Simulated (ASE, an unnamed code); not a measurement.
# Molecular dynamics of random rock-salt alloy of CaS and PbS (64 atoms), part 2 of 2

Aim: follow random rock-salt alloy of CaS and PbS (64 atoms) for a short time with forces from DFT, then look at structure and electrons in the last frame.

unnamed code; Kohn-Sham DFT, PBE, PAW (set soft_2), plane waves.

The cell: 28 Ca, 32 S and 4 Pb. The host structure and its lattice constant were typed by rule, without a check against the phase diagram. Only the Γ point is sampled, in a cell whose shortest periodic width is 11 Å. The levels lack spin–orbit coupling.

So far. Step 2 (Dynamics started at 300 K): Over the second half of 218 fs the temperature averages 232 K with swings of 14 K r.m.s. The conserved energy stays within 0.029 meV/atom, peak to peak. From first frame to last Pb has the largest mean square displacement, 0.031 Å² at the end; the farthest move is 0.30 Å. The mean temperature of 232 K lies well off the 300 K of the input, so the thermostat hasn't yet brought the run to equilibrium. The run spans 0.22 ps, too short for its means to be equilibrium values.

**4. Single point at the last frame**

The last frame is solved once more, with the analyses that the dynamics left out.

input.yaml

```yaml
crystal:
  lattice:
    - [11.4416, 0.0, 0.0]
    - [0.0, 11.4416, 0.0]
    - [0.0, 0.0, 11.4416]
  atoms:
    - { symbol: Ca, position: [0.00811, 0.00816, 6.0e-05] }
    - { symbol: S, position: [0.26438, 0.99645, 0.00617] }
    - { symbol: Ca, position: [0.99632, 0.26147, 0.25457] }
    - { symbol: S, position: [0.24415, 0.24835, 0.24155] }
    [... 54 atom lines left out ...]
    - { symbol: Ca, position: [0.49456, 0.76162, 0.7395] }
    - { symbol: S, position: [0.74559, 0.77348, 0.75017] }
    - { symbol: Pb, position: [0.73643, 0.50293, 0.76009] }
    - { symbol: S, position: [0.48055, 0.50016, 0.74428] }
    - { symbol: Ca, position: [0.75826, 0.74792, 0.50243] }
    - { symbol: S, position: [0.50734, 0.75039, 0.4971] }
kpoints:
  mp_grid: { grid: [1, 1, 1] }
hamiltonian:
  xc: pbe
scf:
  occupations: { method: gaussian, width: 0.025 }
output:
  forces: true
  stress: true
  populations: true
  dos:
    method: { smearing: { sigma: 0.1 } }
    de: 0.1
    projected: { site_lists: { Ca: [Ca], Pb: [Pb], S: [S] } }
  eigenvalues: true
  write_density: true
  write_potential: true
  volumetric_format: npy
  elf: true
```

Command:

```
$ dft run input.yaml --threads 4 --pin off --max-ram 8192MiB --backend cpu --events-out ev --progress --plain --runs-dir out
```

Numbers of over 12 decimals in the logs are rounded to 6 here.

Log:

```text
[...]
Crystal: 64 atoms, lattice volume = 1497.822 Å³
Basis set: ecut = 420 eV, 29279 PW (Γ), exchange–correlation on 160×160×160 points (8 copies of the dense FFT grid, shifted against one another)
Bands: 328, of which v1, the nominal top of the filled ones, is band 264 counted from 1 (263 counted from 0)
Symmetry: 1 space group operations
[...]
k-points: 1
[...]
SCF iter   1: F=—  HF=-127485.829721 eV  |F-HF|=—  |Δ(HF+E_count)|=         —  Δρ=2.22e-3  dr2=1.02e-1  ethr=1.77e-3  ⟨swp⟩=11.0  Hψ=1779  notcnv=0  defer=28
[...]
SCF iter   7: F=-127485.819961 eV  HF=-127485.819961 eV  |F-HF|=2.68e-8  |Δ(HF+E_count)|=   1.42e-7  Δρ=1.79e-6  dr2=6.15e-8  ethr=1.89e-11  ⟨swp⟩=22.0  Hψ=3323  notcnv=0
SCF 1 converged in 7 iterations: F = -127485.819961 eV  dr2 = 6.15e-8
[...]
SCF converged after 7 iterations
Free energy (F): -127485.819961 eV
[...]
Internal energy: -127485.819961 eV  (E = F + TS)
E sigma→0 (E₀):  -127485.819961 eV
Fermi energy:    7.693667 eV
[...]
--- Forces (eV/Å), atoms counted from 1 ---
  atom   1  Ca    -0.19065920    -0.49911860    -0.16850007
  atom   2  S     -0.33564483     0.29545327    -0.29158609
  atom   3  Ca    -0.03988446    -0.28366459    -0.48671006
  atom   4  S      0.28494490     0.22444635     0.01238567
  atom   5  Ca     0.32378566     0.36519601    -0.45643923
  atom   6  S      0.26702570     0.02627489     0.71550192
  atom   7  Ca    -0.29595022    -0.13131411    -0.22877437
  atom   8  S     -0.15106093     0.44824724     0.00355536
  atom   9  Pb     0.12033047     0.18136089     0.13643601
  atom  10  S     -0.23446042    -0.17549180     0.62371181
  atom  11  Ca     0.30593480    -0.00714461     0.42297688
  atom  12  S      0.19287643     0.68618717    -0.26560462
  atom  13  Ca    -0.19603832     0.15351147     0.03582364
  atom  14  S     -0.35016605    -0.08880237    -0.67283402
[...]
atom  63  Ca    -0.18036313     0.07682673    -0.04377687
  atom  64  S     -0.14257696    -0.16979760    -0.03457030
  max |Σ_I F_I| component: 7.78e-5 eV/Å
--- Stress (GPa, compression-positive) ---
        1.497738       0.062705      -0.055437
        0.062705       2.509222       0.026044
       -0.055437       0.026044       1.463480
  P = ⅓ Tr σ = 1.8235 GPa (18.235 kbar)
--- Band table (eV) ---
[...]
--- Löwdin populations: 64 sites ---
  site symbol       q [e]
     0     Ca      8.4321
     1      S      7.3037
     2     Ca      8.4087
[...]
63      S      7.3063
  spilling = 0.014818 (of n_electrons = 528.000000)
```

Wall time 21 s (4 threads of Arm Neoverse V1, shared host); peak memory 1.7 GiB; 79 s of CPU time.

The run gave:

```yaml
free_energy: -127485.8200 eV
free_energy_per_atom: -1991.9659 eV/atom
scf_cycles: 7
pressure: 1.823 GPa
r_m_s_force_component: 0.3638 eV/Å
longest_force: 1.832 eV/Å
fermi_energy: 7.694 eV
spacing_of_highest_filled_and_lowest_empty_level: 2.136 eV
spilling_of_the_projection: 0.01482
```

Length of the force by element:

| element | coordination | atoms | mean length of the force (eV/Å) | spread | least | most |
| --- | --- | --- | --- | --- | --- | --- |
| Ca | all | 28 | 0.572 | 0.327 | 0.201 | 1.83 |
| Pb | all | 4 | 0.440 | 0.179 | 0.257 | 0.714 |
| S | all | 32 | 0.582 | 0.219 | 0.224 | 1.16 |

Density of states as counts of states in windows of 0.5 eV (from the Fermi level), total and the larger projections:

| from (eV) | to (eV) | total | S p | Pb p |
| --- | --- | --- | --- | --- |
| -10 | -9 | 0.0 | 0.0 | 0.0 |
| -9 | -8.5 | 2.6 | 0.6 | 0.0 |
| -8.5 | -8 | 3.6 | 0.6 | 0.0 |
| -8 | -7.5 | 1.8 | 0.3 | 0.0 |
| -7.5 | -5 | 0.0 | 0.0 | 0.0 |
| -5 | -4.5 | 3.7 | 2.6 | 0.7 |
| -4.5 | -4 | 15.2 | 11.4 | 1.2 |
| -4 | -3.5 | 28.6 | 22.7 | 2.1 |
| -3.5 | -3 | 36.8 | 32.4 | 0.7 |
| -3 | -2.5 | 40.8 | 37.6 | 0.3 |
| -2.5 | -2 | 40.5 | 37.5 | 0.2 |
| -2 | -1.5 | 19.1 | 17.6 | 0.1 |
| -1.5 | -1 | 6.6 | 6.1 | 0.0 |
| -1 | -0.5 | 0.8 | 0.5 | 0.0 |
| -0.5 | 0.5 | 0.0 | 0.0 | 0.0 |
| 0.5 | 1 | 0.2 | 0.0 | 0.0 |
| 1 | 1.5 | 7.4 | 0.2 | 1.2 |
| 1.5 | 2 | 13.5 | 0.7 | 2.1 |
| 2 | 2.5 | 7.0 | 1.1 | 3.1 |
| 2.5 | 3 | 16.8 | 2.1 | 5.2 |

Between -26 and -10 eV lie 272 more states.

The stored curve holds about 472 of the 528 electrons; the rest, give or take the few that broadening carries across the Fermi level, lie in deeper levels below its range.

The levels nearest the highest filled one (over half full), pooled over k-points and spins:

| level less the highest filled one (eV) | occupation |
| --- | --- |
| -0.818 | 2 |
| -0.807 | 2 |
| -0.416 | 2 |
| -0.380 | 2 |
| -0.358 | 2 |
| 0 | 2 |
| 2.14 | 0 |
| 2.15 | 0 |
| 2.17 | 0 |
| 2.45 | 0 |
| 2.73 | 0 |
| 2.76 | 0 |

Valence density in the ac plane at fractional y = 0.003, with atoms of Ca and S and Pb within 0.2 Å of it. It is the smooth field of the valence electrons, not physical close to the nuclei.

Ten steps, logarithmic in the rise over the least value, from '0' (0.0 e/Å³) to '9' (7.6 e/Å³), each cell a mean:
```
98621345555423689863245555431258
65310134443211367631124554310035
32100012221000122210012222100012
44310012321001233210001221000234
55431257763123455432125664201355
35532479985234554543248997412455
55432368985234555543248997411355
44310135542113455432125664200134
22100001110001233210001221000012
33200012322100133210023333100123
76421235554212577631235555321357
98632355555324799852345445432479
98632355455423688742245555422479
76421245554311355421134554311356
32100123332100122110012332100123
32100023321001233321002333100122
54321257763012455543125787411345
55432479985113553554237998622455
45532378874113554554236888522454
55421135541002345542112454211355
43210012221000123221001121000133
33100123443100012110012333210013
76411245555321366531134555421146
98631355345423689863245545531368
```
Columns run along a (11.4 Å), rows up along c (11.4 Å). Atoms in or near the plane, at fractional coordinates: Ca at (0.01, 0.00), S at (0.26, 0.01), Ca at (0.24, 0.25), S at (0.00, 0.23), Pb at (0.00, 0.50), S at (0.26, 0.49), Ca at (0.25, 0.75), S at (0.00, 0.76), Ca at (0.51, 0.99), S at (0.75, 0.00), Ca at (0.75, 0.25), S at (0.51, 0.25), Ca at (0.50, 0.50), S at (0.74, 0.50) and more.

Electrostatic potential energy in the ac plane at fractional y = 0.003, with atoms of Ca and S and Pb within 0.2 Å of it. With pseudopotentials it is smooth inside the atoms' cores, unlike the true potential.

Ten even steps from '_' (-50 eV) to '@' (10 eV), each cell a mean:
```
__..++%%@@@@##==----**@@@@%%++____..++%%@@@@++----==##@@@@%%**..
++**%%@@@@@@@@%%####@@@@@@@@##++==++##@@@@@@%%####%%@@@@@@@@%%**
@@@@@@@@@@@@@@@@@@@@@@@@@@@@@@%%%%%%@@@@@@@@@@@@@@@@@@@@@@@@@@@@
##%%@@@@@@@@@@%%%%%%@@@@@@@@@@@@@@@@@@@@@@@@@@%%%%@@@@@@@@@@@@%%
--==##@@@@%%**==--++##@@@@@@##++++##@@@@@@%%**==++**%%@@@@@@##==
++--++@@@@##--____..**%%@@%%==----==##@@@@##::____--##@@@@%%++--
--==##@@@@%%==..__::**%%@@%%==----==##@@@@##::____--##@@@@@@##==
%%%%@@@@@@@@##****##%%@@@@@@##++++##@@@@@@%%**==++**%%@@@@@@@@%%
@@@@@@@@@@@@@@@@@@@@@@@@@@@@@@@@@@@@@@@@@@@@@@%%%%@@@@@@@@@@@@@@
##%%@@@@@@@@@@@@@@@@@@@@@@@@@@%%%%%%@@@@@@@@@@@@@@@@@@@@@@@@%%%%
----**@@@@@@@@##**##%%@@@@%%**----++%%@@@@@@**++++##@@@@@@%%++--
==--==%%@@@@**------++@@@@##--____..**%%@@##--====--%%@@@@**::--
==::==%%@@@@**--==--++%%@@##==..__--##@@@@%%==----==%%@@@@**----
--==##@@@@@@%%**++++%%@@@@@@##****##%%@@@@@@%%****%%@@@@@@%%**--
%%@@@@@@@@@@@@@@@@@@@@@@@@@@@@@@@@@@@@@@@@@@@@@@@@@@@@@@@@@@@@%%
@@@@@@@@@@@@%%%%%%%%@@@@@@@@@@@@@@@@@@@@@@@@%%%%%%%%@@@@@@@@@@@@
**%%@@@@@@%%**----++%%@@@@@@%%**==++%%@@@@%%**--::==##@@@@@@%%##
--==##@@@@##::____::**@@@@@@**--==--++%%@@%%==______++%%@@%%++--
==--##@@@@##==..__--##@@@@@@##--==--++%%@@%%++..__::**%%@@%%====
==**%%@@@@@@##****##%%@@@@@@@@##**##%%@@@@@@%%##**##%%@@@@@@##++
%%@@@@@@@@@@@@@@@@@@@@@@@@@@@@@@@@@@@@@@@@@@@@@@@@@@@@@@@@@@@@@@
%%%%@@@@@@@@@@@@%%%%@@@@@@@@@@@@%%@@@@@@@@@@@@@@@@@@@@@@@@@@@@%%
--==##%%@@@@%%++====##@@@@@@##++==++##@@@@@@##++==**%%@@@@@@##==
____==%%@@@@**--======%%@@%%++..__..++%%@@%%==--==--##@@@@%%++__
```
Columns run along a (11.4 Å; values clipped at the 3rd and 97th percentile), rows up along c (11.4 Å). Atoms in or near the plane, at fractional coordinates: Ca at (0.01, 0.00), S at (0.26, 0.01), Ca at (0.24, 0.25), S at (0.00, 0.23), Pb at (0.00, 0.50), S at (0.26, 0.49), Ca at (0.25, 0.75), S at (0.00, 0.76), Ca at (0.51, 0.99), S at (0.75, 0.00), Ca at (0.75, 0.25), S at (0.51, 0.25), Ca at (0.50, 0.50), S at (0.74, 0.50) and more.

Local excerpt of 10 atoms (numbers count through the whole input) about Ca31, which bears the longest force; x, y, z are measured from there.

| atom | x | y | z | distance (Å) | bonds | Fx | Fy | Fz (eV/Å) |
| --- | --- | --- | --- | --- | --- | --- | --- | --- |
| Ca31 | 0.00 | 0.00 | 0.00 | 0.00 | 6 | -0.34 | 1.79 | -0.22 |
| S26 | -0.03 | -2.53 | -0.05 | 2.53 | 6 | 0.23 | -0.89 | 0.01 |
| S64 | 2.83 | 0.23 | -0.06 | 2.84 | 6 | -0.14 | -0.17 | -0.03 |
| S28 | -0.18 | 0.42 | 2.80 | 2.84 | 6 | 0.12 | -0.96 | -0.16 |
| S32 | -2.92 | 0.08 | 0.06 | 2.92 | 6 | 0.07 | 0.35 | -0.09 |
| S10 | 0.00 | 3.00 | -0.18 | 3.01 | 6 | -0.23 | -0.18 | 0.62 |
| S20 | -0.22 | 0.31 | -3.03 | 3.06 | 6 | 0.55 | -0.59 | 0.83 |
| Ca57 | 2.76 | -2.58 | -0.05 | 3.78 | 6 | 0.16 | -0.26 | 0.03 |
| Ca59 | 2.68 | 0.36 | 2.72 | 3.83 | 6 | 0.01 | -0.40 | 0.67 |
| Pb25 | -2.84 | -2.62 | 0.06 | 3.86 | 6 | -0.65 | -0.10 | -0.28 |

The column of bonds counts only the pairs S-Ca within 3.43 Å, S-Pb within 3.52 Å; other neighbours, such as metal atoms beside each other in a compound, aren't counted, and periodic images can show an atom twice.

**5. Summary of results**

```yaml
mean_temperature_second_half: 232.2 K
temperature_swing_second_half: 13.54 K
slope_of_the_conserved_energy_against_time_by_least_squares: 0.0684 meV/atom/ps
free_energy_per_atom: -1991.9659 eV/atom
density: 3.3 g/cm³
pressure: 1.823 GPa
r_m_s_force_component: 0.3638 eV/Å
spacing_of_highest_filled_and_lowest_empty_level: 2.136 eV
wall_time_of_the_2_dft_runs: 14 min
```

In words: Over the second half of 218 fs the temperature averages 232 K with swings of 14 K r.m.s. The conserved energy stays within 0.029 meV/atom, peak to peak. The mean temperature of 232 K lies well off the 300 K of the input, so the thermostat hasn't yet brought the run to equilibrium. The run spans 0.22 ps, too short for its means to be equilibrium values. With the cutoffs above, all Ca atoms have 6, all Pb atoms have 6 and all S atoms have 6 bonded neighbours. Between filled and empty levels lie 2.14 eV at Γ alone; the mesh holds the band edges only if they fold onto it, so the gap at this level can be narrower or closed.

What to keep in mind: The pressure of 1.8 GPa is that of one thermal frame at a volume set beforehand, without the kinetic term.

[Logs are printed without paths, hosts, clocks, repeated set-up lines and the standing remarks that a program may print on its own settings, such as how far it seeks lower states.]

[Hosts, paths, dates, database ids (printed as entryN), source tags and the programs' standing remarks are cut or masked in the printed files.]
